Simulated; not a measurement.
Entries from a set of simulations; values are calculated unless marked as measured.

### Gaps and forces of random alloy of the diamond Si-Ge line, x = 0.25 (64 atoms) up the ladder of functionals

The cell holds 64 atoms: 48 Si and 16 Ge. Cell: a = 11.084 Å, b = 11.084 Å, c = 11.084 Å, α = 90.0°, β = 90.0°, γ = 90.0°. It derives from Si (diamond Si-Ge) and Ge, repeated 2×2×2. diamond Si-Ge: 64 atoms, 16 of 64 Si sites given to Ge at random, cell and internal coordinates interpolated linearly between the end members (Vegard's rule); not relaxed, displaced by a Gaussian of 0.02 A. Lattice constants are starting values near those of PBE.

```yaml
method: Kohn-Sham DFT, PBE, PAW (set soft_2), plane waves (and 7 further levels or steps)
program: unnamed code
settings_of_one_run: cutoff 420 eV, 1×1×1 k-mesh, Fermi-Dirac occupations, smearing width 0.025 eV, threads 4, repeats 1×1×1, PAW set soft 2
cost: 9 runs, 24 min in all on 4 threads of Intel Xeon Platinum 8259CL at 2.50GHz (Skylake/Cascade Lake), shared host (the runs of this entry)
notes: One k-point samples the zone, so gaps and level spacings can miss the band edges. The geometry was built by rule, was displaced at random and isn’t relaxed at this level: its force components are 0.36 eV/Å r.m.s. The host structure and its lattice constant were typed by rule, without a check against the phase diagram. Only the Γ point is sampled, in a cell whose shortest periodic width is 11 Å.
free_energy_per_atom: -1550.4670 eV/atom
density: 3.061 g/cm³
pressure: 0.3067 GPa
r_m_s_force_component: 0.3636 eV/Å
spacing_of_highest_filled_and_lowest_empty_level: 0.6453 eV
wall_time_of_the_9_dft_runs: 24 min
```

In order of size, the gap is 0.529 eV (LDA), 0.531 eV (PBEsol), 0.645 eV (PBE), 0.842 eV (r2SCAN), 1.25 eV (HSE06), 1.88 eV (B3LYP) and 1.93 eV (PBE0). Among the changes of functional, dispersion, potentials or spin set against this reference that can be judged, functional LDA moves the forces most, by 49 meV/Å r.m.s. (13 %). Left aside here: functional HSE06, support functions (23 meV/Å).

[Logs are printed without paths, hosts, clocks, repeated set-up lines and the standing remarks that a program may print on its own settings, such as how far it seeks lower states.]

[Hosts, paths, dates, database ids (printed as entryN), source tags and the programs' standing remarks are cut or masked in the printed files.]
